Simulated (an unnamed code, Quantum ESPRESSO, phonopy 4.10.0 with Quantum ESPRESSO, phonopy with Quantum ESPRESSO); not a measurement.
# YHf (Pm-3m): converging finite-displacement phonons, part 2 of 2

Which setting is enough for the force constants of YHf (Pm-3m)?

Quantum ESPRESSO 7.5; DFT LDA, scalar-relativistic, plane waves, JTH PAW pseudopotentials (first level; the others are named where they enter).

So far, highest optical zone-centre mode (no LO-TO term) (cm⁻¹): step 5 (force constants by phonopy, cutoff 52 Ry) 149; step 7 (cutoff 16 Ry) 150.

The structure was built from a prototype and need not be the compound's stable phase.

**10. Force constants by phonopy, cutoff 24 Ry**

phonons.py

```python
import numpy as np
import phonopy

ph = phonopy.load('phonopy_disp.yaml', produce_fc=False, is_nac=False)
f = np.load('forces.npy')
ph.forces = f - f.mean(axis=1, keepdims=True)
ph.produce_force_constants()
ph.symmetrize_force_constants()
ph.run_qpoints([[0, 0, 0]])
print('THz', np.round(ph.qpoints.frequencies[0], 3))
ph.set_irreps([0, 0, 0], degeneracy_tolerance=0.05)
ph.show_irreps()
```

Run with:

```bash
python phonons.py
```

Log:

```text
THz [0.   0.   0.   4.47 4.47 4.47]

-------------------------------
  Irreducible representations
-------------------------------
q-point: [0. 0. 0.]
Point group: m-3m
Point group at q-point: m-3m

Original rotation matrices:

     1         2         3         4         5         6
 --------  --------  --------  --------  --------  --------
  1  0  0  -1  0  0   0 -1  0   0  1  0  -1  0  0   1  0  0
  0  1  0   0 -1  0   1  0  0  -1  0  0   0 -1  0   0  1  0
  0  0  1   0  0 -1   0  0  1   0  0 -1   0  0  1   0  0 -1

     7         8         9        10        11        12
 --------  --------  --------  --------  --------  --------
[...]
13        14        15        16        17        18
 --------  --------  --------  --------  --------  --------
[...]
37        38        39        40        41        42
[...]
43        44        45        46        47        48
[...]
Transformation matrix:

 1.000  0.000  0.000
 0.000  1.000  0.000
 0.000  0.000  1.000

Rotation matrices after transformation matrix:

[...]
C4        S4       C4^2       sgh       C2        sgd
[...]
C4^2       sgh       C2        sgd       C3        S6
[...]
C2        sgd       C3        S6        C4        S4
[...]
C3        S6        C2        sgd       C3        S6
[...]
C4        S4        C3        S6        C4        S4
[...]
C3        S6        C2        sgd       C3        S6
 --------  --------  --------  --------  --------  --------
[...]
C2        sgd       C3        S6        C4        S4
 --------  --------  --------  --------  --------  --------
[...]
0  0 -1   0  0  1   0  0 -1   0  0  1   0  0 -1   0  0  1
  0 -1  0   0  1  0  -1  0  0   1  0  0   0  1  0   0 -1  0

Character table:

  1 (  -0.000): T1u
    ( 3,   0.0) ( 3, 180.0) ( 1,   0.0) ( 1, 180.0) ( 1, 180.0) ( 1,   0.0)
    ( 1,   0.0) ( 1, 180.0) ( 1, 180.0) ( 1,   0.0) ( 1, 180.0) ( 1,   0.0)
    ( 1, 180.0) ( 1,   0.0) ( 1, 180.0) ( 1,   0.0) ( 0,   0.0) ( 0,   0.0)
[...]
4 (   4.470): T1u
[...]
( 0,   0.0) ( 0,   0.0) ( 1, 180.0) ( 1,   0.0) ( 0,   0.0) ( 0,   0.0)
    ( 1, 180.0) ( 1,   0.0) ( 0,   0.0) ( 0,   0.0) ( 1,   0.0) ( 1, 180.0)
```

The highest optical mode goes from 148.7 cm⁻¹ in the first run to 149.1 cm⁻¹ in the same cell.

**11. Side by side: Quantum ESPRESSO LDA JTH PAW 52 (own cell) and Quantum ESPRESSO LDA JTH PAW 24**

Modes are paired by rank here, not by symmetry.

Worked out from the results:

* root-mean-square difference: 0.39 cm⁻¹
* largest difference: 0.39 cm⁻¹

Mode numbers are those of the first run; the acoustic modes at Γ are left out. Frequencies side by side, by row:

```csv
q (reciprocal lattice),mode,Quantum ESPRESSO LDA JTH PAW 52 (own cell) (cm⁻¹),Quantum ESPRESSO LDA JTH PAW 24 (cm⁻¹)
0 0 0,4,148.7,149.1
0 0 0,5,148.7,149.1
0 0 0,6,148.7,149.1
```

The largest difference on the solved modes is 0.39 cm⁻¹, 0.26 % of the first level's highest frequency.

**12. Forces on displaced atoms, cutoff 32 Ry**

forces.py

```python
import os
import numpy as np
from ase.io import read, write
from ase.calculators.espresso import Espresso, EspressoProfile
from glob import glob

def calculator(label):
    return Espresso(profile=EspressoProfile(command='mpirun -n 2 pw.x -nk 2', pseudo_dir=os.path.abspath('pseudo')), directory=label,
                    pseudopotentials={'Hf': 'Hf.upf', 'Y': 'Y.upf'}, kpts=(12, 12, 12),
                    input_data=dict(ecutwfc=32.0, ecutrho=160.0, occupations='smearing', smearing='fd', degauss=0.00735, conv_thr=1e-10,
                                    mixing_beta=0.7, electron_maxstep=200, tprnfor=True, tstress=False))

forces = []
for name in sorted(glob('POSCAR-*')):
    atoms = read(name, format='vasp')
    atoms.calc = calculator(name.replace('POSCAR', 'disp'))
    forces.append(atoms.get_forces())
    print(name, 'energy', round(atoms.get_potential_energy(), 6), 'eV  largest force', round(float(abs(forces[-1]).max()), 5), 'eV/A', flush=True)
np.save('forces.npy', np.array(forces))
```

POSCAR

```
Hf Y 
 1.0000000000000000
     3.6473776000000009    0.0000000000000000    0.0000000000000000
     0.0000000000000000    3.6473776000000009    0.0000000000000000
     0.0000000000000000    0.0000000000000000    3.6473776000000009
 Hf  Y  
   1   1
Direct
  0.0000000000000000  0.0000000000000000  0.0000000000000000
  0.5000000000000000  0.5000000000000000  0.5000000000000000
```

displace.py

```python
import phonopy
from phonopy.interface.calculator import read_crystal_structure, write_supercells_with_displacements

cell, info = read_crystal_structure('POSCAR', interface_mode='vasp')
ph = phonopy.Phonopy(cell, supercell_matrix=[1, 1, 1], primitive_matrix='P')
ph.generate_displacements(distance=0.02)
write_supercells_with_displacements('vasp', ph.supercell, ph.supercells_with_displacements)
ph.save('phonopy_disp.yaml')
print(len(ph.supercells_with_displacements), 'displaced supercells of', len(ph.supercell), 'atoms')
```

Run with:

```bash
python displace.py
python forces.py
```

Log:

```text
POSCAR-001 energy -12967.338126 eV  largest force 0.09631 eV/A
POSCAR-002 energy -12967.338107 eV  largest force 0.09717 eV/A
```

The largest force component is 0.097 eV/Å.

**13. From forces to phonons, cutoff 32 Ry**

phonons.py is that of step 10.

Run with:

```bash
python phonons.py
```

Log:

```text
THz [-0.     0.     0.     4.463  4.463  4.463]

-------------------------------
  Irreducible representations
-------------------------------
q-point: [0. 0. 0.]
Point group: m-3m
Point group at q-point: m-3m

Original rotation matrices:

     1         2         3         4         5         6
 --------  --------  --------  --------  --------  --------
  1  0  0  -1  0  0   0 -1  0   0  1  0  -1  0  0   1  0  0
  0  1  0   0 -1  0   1  0  0  -1  0  0   0 -1  0   0  1  0
  0  0  1   0  0 -1   0  0  1   0  0 -1   0  0  1   0  0 -1

     7         8         9        10        11        12
 --------  --------  --------  --------  --------  --------
[...]
13        14        15        16        17        18
 --------  --------  --------  --------  --------  --------
[...]
37        38        39        40        41        42
[...]
43        44        45        46        47        48
[...]
Transformation matrix:

 1.000  0.000  0.000
 0.000  1.000  0.000
 0.000  0.000  1.000

[...]
C4        S4       C4^2       sgh       C2        sgd
[...]
C4^2       sgh       C2        sgd       C3        S6
[...]
C2        sgd       C3        S6        C4        S4
[...]
C3        S6        C2        sgd       C3        S6
[...]
C4        S4        C3        S6        C4        S4
[...]
C3        S6        C2        sgd       C3        S6
 --------  --------  --------  --------  --------  --------
[...]
C2        sgd       C3        S6        C4        S4
 --------  --------  --------  --------  --------  --------
[...]
0  0 -1   0  0  1   0  0 -1   0  0  1   0  0 -1   0  0  1
  0 -1  0   0  1  0  -1  0  0   1  0  0   0  1  0   0 -1  0

Character table:

  1 (  -0.000): T1u
    ( 3,   0.0) ( 3, 180.0) ( 1,   0.0) ( 1, 180.0) ( 1, 180.0) ( 1,   0.0)
    ( 1,   0.0) ( 1, 180.0) ( 1, 180.0) ( 1,   0.0) ( 1, 180.0) ( 1,   0.0)
    ( 1, 180.0) ( 1,   0.0) ( 1, 180.0) ( 1,   0.0) ( 0,   0.0) ( 0,   0.0)
[...]
4 (   4.463): T1u
[...]
( 0,   0.0) ( 0,   0.0) ( 1, 180.0) ( 1,   0.0) ( 0,   0.0) ( 0,   0.0)
    ( 1, 180.0) ( 1,   0.0) ( 0,   0.0) ( 0,   0.0) ( 1,   0.0) ( 1, 180.0)
```

The highest optical mode goes from 148.7 cm⁻¹ in the first run to 148.9 cm⁻¹ in the same cell.

**14. The two compared: Quantum ESPRESSO LDA JTH PAW 52 (own cell) and Quantum ESPRESSO LDA JTH PAW 32**

Modes are paired by rank here, not by symmetry.

Worked out from the results:

- root-mean-square difference: 0.18 cm⁻¹
- largest difference: 0.18 cm⁻¹

Mode numbers are those of the first run; the acoustic modes at Γ are left out. Frequencies side by side, by row:

```csv
q (reciprocal lattice),mode,Quantum ESPRESSO LDA JTH PAW 52 (own cell) (cm⁻¹),Quantum ESPRESSO LDA JTH PAW 32 (cm⁻¹)
0 0 0,4,148.7,148.9
0 0 0,5,148.7,148.9
0 0 0,6,148.7,148.9
```

The largest difference on the solved modes is 0.18 cm⁻¹, 0.12 % of the first level's highest frequency.

**15. Displaced cells, cutoff 40 Ry**

Changes to forces.py since step 12:

```diff
@@ -9,3 +9,3 @@
                     pseudopotentials={'Hf': 'Hf.upf', 'Y': 'Y.upf'}, kpts=(12, 12, 12),
-                    input_data=dict(ecutwfc=32.0, ecutrho=160.0, occupations='smearing', smearing='fd', degauss=0.00735, conv_thr=1e-10,
+                    input_data=dict(ecutwfc=40.0, ecutrho=200.0, occupations='smearing', smearing='fd', degauss=0.00735, conv_thr=1e-10,
                                     mixing_beta=0.7, electron_maxstep=200, tprnfor=True, tstress=False))
```

POSCAR is that of step 12.

displace.py is that of step 12.

Run with:

```bash
python displace.py
python forces.py
```

Log:

```text
POSCAR-001 energy -12967.350906 eV  largest force 0.09644 eV/A
POSCAR-002 energy -12967.350906 eV  largest force 0.09646 eV/A
```

The largest force component is 0.096 eV/Å.

**16. From forces to phonons, cutoff 40 Ry**

phonons.py is that of step 13.

Run with:

```bash
python phonons.py
```

Log:

```text
THz [0.    0.    0.    4.456 4.456 4.456]

-------------------------------
  Irreducible representations
-------------------------------
q-point: [0. 0. 0.]
Point group: m-3m
Point group at q-point: m-3m

Original rotation matrices:

     1         2         3         4         5         6
 --------  --------  --------  --------  --------  --------
  1  0  0  -1  0  0   0 -1  0   0  1  0  -1  0  0   1  0  0
  0  1  0   0 -1  0   1  0  0  -1  0  0   0 -1  0   0  1  0
  0  0  1   0  0 -1   0  0  1   0  0 -1   0  0  1   0  0 -1

     7         8         9        10        11        12
 --------  --------  --------  --------  --------  --------
[...]
13        14        15        16        17        18
 --------  --------  --------  --------  --------  --------
[...]
37        38        39        40        41        42
[...]
43        44        45        46        47        48
[...]
Transformation matrix:

 1.000  0.000  0.000
 0.000  1.000  0.000
 0.000  0.000  1.000

Rotation matrices after transformation matrix:

[...]
C4        S4       C4^2       sgh       C2        sgd
[...]
C4^2       sgh       C2        sgd       C3        S6
[...]
C2        sgd       C3        S6        C4        S4
[...]
C3        S6        C2        sgd       C3        S6
[...]
C4        S4        C3        S6        C4        S4
[...]
C3        S6        C2        sgd       C3        S6
 --------  --------  --------  --------  --------  --------
[...]
C2        sgd       C3        S6        C4        S4
 --------  --------  --------  --------  --------  --------
[...]
0  0 -1   0  0  1   0  0 -1   0  0  1   0  0 -1   0  0  1
  0 -1  0   0  1  0  -1  0  0   1  0  0   0  1  0   0 -1  0

Character table:

  1 (  -0.000): T1u
    ( 3,   0.0) ( 3, 180.0) ( 1,   0.0) ( 1, 180.0) ( 1, 180.0) ( 1,   0.0)
    ( 1,   0.0) ( 1, 180.0) ( 1, 180.0) ( 1,   0.0) ( 1, 180.0) ( 1,   0.0)
    ( 1, 180.0) ( 1,   0.0) ( 1, 180.0) ( 1,   0.0) ( 0,   0.0) ( 0,   0.0)
[...]
4 (   4.456): T1u
[...]
( 0,   0.0) ( 0,   0.0) ( 1, 180.0) ( 1,   0.0) ( 0,   0.0) ( 0,   0.0)
    ( 1, 180.0) ( 1,   0.0) ( 0,   0.0) ( 0,   0.0) ( 1,   0.0) ( 1, 180.0)
```

The highest optical mode goes from 148.7 cm⁻¹ in the first run to 148.7 cm⁻¹ in the same cell.

**17. Side by side: Quantum ESPRESSO LDA JTH PAW 52 (own cell) and Quantum ESPRESSO LDA JTH PAW 40**

Modes are paired by rank here, not by symmetry.

Numbers from this step:

| Property | Result |
| --- | --- |
| root-mean-square difference | 0.05 cm⁻¹ |
| largest difference | 0.05 cm⁻¹ |

Mode numbers are those of the first run; the acoustic modes at Γ are left out. Frequencies side by side, by row:

```csv
q (reciprocal lattice),mode,Quantum ESPRESSO LDA JTH PAW 52 (own cell) (cm⁻¹),Quantum ESPRESSO LDA JTH PAW 40 (cm⁻¹)
0 0 0,4,148.7,148.7
0 0 0,5,148.7,148.7
0 0 0,6,148.7,148.7
```

The largest difference on the solved modes is 0.05 cm⁻¹, 0.034 % of the first level's highest frequency.

**18. All levels side by side**

Results are set side by side.

Optical modes at the zone centre, no LO-TO term. Levels:

```csv
level,volume (Å³/atom),highest (cm⁻¹),median (cm⁻¹),lowest optical (cm⁻¹),imaginary modes
Quantum ESPRESSO LDA JTH PAW 52 (own cell),24.26,148.7,148.7,148.7,0
Quantum ESPRESSO LDA JTH PAW 16,24.26,149.8,149.8,149.8,0
Quantum ESPRESSO LDA JTH PAW 24,24.26,149.1,149.1,149.1,0
Quantum ESPRESSO LDA JTH PAW 32,24.26,148.9,148.9,148.9,0
Quantum ESPRESSO LDA JTH PAW 40,24.26,148.7,148.7,148.7,0
```

The highest mode spans 148.7 to 149.8 cm⁻¹ over the rows.

**19. Summary of results**

| Item | Value |
| --- | --- |
| space group after relaxation | Pm-3m |
| highest and lowest optical mode, Quantum ESPRESSO LDA JTH PAW 52 (own cell) | 149 and 149 cm⁻¹ |
| highest and lowest optical mode, Quantum ESPRESSO LDA JTH PAW 16 | 150 and 150 cm⁻¹ |
| highest and lowest optical mode, Quantum ESPRESSO LDA JTH PAW 24 | 149 and 149 cm⁻¹ |
| highest and lowest optical mode, Quantum ESPRESSO LDA JTH PAW 32 | 149 and 149 cm⁻¹ |
| highest and lowest optical mode, Quantum ESPRESSO LDA JTH PAW 40 | 149 and 149 cm⁻¹ |
| highest optical zone-centre mode (no LO-TO term) (first level) | 148.7 cm⁻¹ |

What this shows: Of the settings tried, Quantum ESPRESSO LDA JTH PAW 24, Quantum ESPRESSO LDA JTH PAW 32 and Quantum ESPRESSO LDA JTH PAW 40 hold all modes within 1 cm⁻¹ of the first run, whose highest mode lies at 149 cm⁻¹. With Quantum ESPRESSO LDA the optical modes of YHf at the zone centre lie at 149 cm⁻¹, so it is stable at Γ. No row of the table has an imaginary mode at the zone centre; other wavevectors were not solved. Against the first run, Quantum ESPRESSO LDA JTH PAW 40 comes nearest (0.1 cm⁻¹ at most) and Quantum ESPRESSO LDA JTH PAW 16 is farthest (1.1 cm⁻¹). The first run is the reference of this series, not a converged limit; all members share its relaxed cell. These are harmonic frequencies at zero temperature: anharmonic shifts and linewidths and thermal expansion are left out. Spin-orbit coupling is left out, which can matter for the heavy elements here. In a metal the frequencies hang on the k mesh and the smearing, most of all near Kohn anomalies. The runs are without spin polarisation, although the cell has an odd electron count or an open d or f shell, so a magnetic state was not tested. The unnamed code's run uses PAW files made for PBE under another functional. The structure is a hypothetical one, built on a prototype.

[Host names and launcher messages were left out of these logs when they were recorded.]

[Logs are printed without paths, hosts, clocks, repeated set-up lines and the standing remarks that a program may print on its own settings, such as how far it seeks lower states.]

[Hosts, paths, dates, database ids (printed as entryN), source tags and the programs' standing remarks are cut or masked in the printed files.]
